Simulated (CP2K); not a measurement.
Two runs for the O K edge of acetic anhydride. Run A: CP2K XAS_TDP, all-electron GAPW, PBEh(45%), aug-cc-pVDZ, TDA, no relativity. Run B differs in one setting.

First lines with a strength over 0.0015. A:

```csv
atom,energy (eV),states,"strength, one atom"
"O3 (bonded to C), 2 alike",527.09,1,0.0431
,533.84,1,0.0034
,534.14,1,0.0031
,534.55,1,0.0015
,534.89,1,0.0046
O4 (bonded to 2 C),531.46,1,0.0250
,533.73,1,0.0179
,533.76,1,0.0126
,534.62,1,0.0330
,534.89,1,0.0018
```

B:

```csv
atom,energy (eV),states,"strength, one atom"
"O3 (bonded to C), 2 alike",528.04,1,0.0430
,534.79,1,0.0034
,535.09,1,0.0030
,535.50,1,0.0015
,535.84,1,0.0045
O4 (bonded to 2 C),532.41,1,0.0249
,534.68,1,0.0178
,534.70,1,0.0126
,535.57,1,0.0330
,535.84,2,0.0019
```

Question: Which was it: the functional, the basis, GW2X switched on, scalar relativity switched on?

Scalar relativity switched on. Relativity shifts all lines of an element by nearly the same amount and keeps their strengths. Against PBEh(45%) in aug-cc-pVDZ, the leading lines move by +0.95 eV (O3, to 528.04) and +0.95 eV (O4, to 532.41).

What the underlying runs cost (CP2K, core-level spectrum, PBEh(45%), all-electron, C4H6O3, 13 atoms, basis aug-cc-pVDZ): 2 runs, 98 s to 1.7 min each, on 2 threads of Arm Neoverse V2, shared host.

[Banner, clock and machine lines of the logs are left out without a mark of their own.]

[Logs are printed without paths, hosts, clocks, repeated set-up lines and the standing remarks that a program may print on its own settings, such as how far it seeks lower states.]

[Hosts, paths, dates, database ids (printed as entryN), source tags and the programs' standing remarks are cut or masked in the printed files.]
